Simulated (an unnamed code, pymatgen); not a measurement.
# What cell gives these lines?

The list is the powder pattern of one crystalline phase, taken with neutrons of λ = 2.0775 Å. Its formula is SrMn4. Its calculated density is 6.62 g/cm³.

Simulated with pymatgen: kinematic powder neutron diffraction, constant wavelength, bound coherent scattering lengths of natural elements, Lorentz factor 1/(sin² θ cos θ), nuclear scattering alone; no thermal factor. Listed are lines of intensity 0.5 or more between 10° and 80°.

```tsv
2θ (°)	d (Å)	I
24.007	4.9947	85.7
33.007	3.6567	100.0
43.907	2.7785	10.7
49.158	2.4973	3.6
63.836	1.9647	7.4
68.010	1.8574	98.6
69.241	1.8283	54.6
71.363	1.7809	5.3
73.767	1.7307	53.7
77.205	1.6649	4.7
```

**Task.** Index the lines, give the cell and say what the absences tell of the space group.

A cell with tetragonal axes accounts for every line: 1/d² = (h² + k²)/a² + l²/c². Least squares over the listed lines gives 1/a² = 0.064766 and 1/c² = 0.010021 Å⁻².

| 2θ (°) | 1/d² obs | hkl | 1/d² calc |
| --- | --- | --- | --- |
| 24.007 | 0.04009 | 002 | 0.04009 |
| 33.007 | 0.07479 | 101 | 0.07479 |
| 43.907 | 0.12953 | 110 | 0.12953 |
| 49.158 | 0.16034 | 004 | 0.16034 |
| 63.836 | 0.25906 | 200 | 0.25906 |
| 68.010 | 0.28988 | 114 | 0.28988 |
| 69.241 | 0.29915 | 202 | 0.29915 |
| 71.363 | 0.31530 | 105 | 0.31530 |
| 73.767 | 0.33385 | 211 | 0.33385 |
| 77.205 | 0.36077 | 006 | 0.36077 |

Cell: a = 3.9294 Å, c = 9.9893 Å; volume 154.2 Å³.

All indices obey h+k+l=2n, so the lattice is body-centred (I). The space group sets no further condition on zones or rows. Absences alone leave I4, I-4, I4/m, I422, I4mm, I-4m2, I-42m and I4/mmm; intensities must choose among them.

Z = ρV/(1.6605 M) = 6.62 × 154.2/(1.6605 × 307.37) = 2.00, so Z = 2.

The structure behind the pattern is SrMn4 in I4/mmm (no. 139):

```
site  atom    x    y       z
  2a    Sr    0    0       0
  4d    Mn  1/2    0     1/4
  4e    Mn  1/2  1/2  0.1417
```

A made-up structure: cell and coordinates come from a PBEsol relaxation of a made-up starting structure.

Run times and hardware (SrMn4), all on 4 threads of Arm Neoverse V2, shared host:

| program | run | level | atoms | k-mesh | cutoff | wall time |
| --- | --- | --- | --- | --- | --- | --- |
| pymatgen | neutron powder pattern | – | – | – | – | 1.6 s |
| unnamed code | cell relaxation | PBEsol, spin-polarised | 5 | 9×9×9 | 420 eV | 2.2 min |

[Logs are printed without paths, hosts, clocks, repeated set-up lines and the standing remarks that a program may print on its own settings, such as how far it seeks lower states.]

[A formula made up here can match a known compound.]
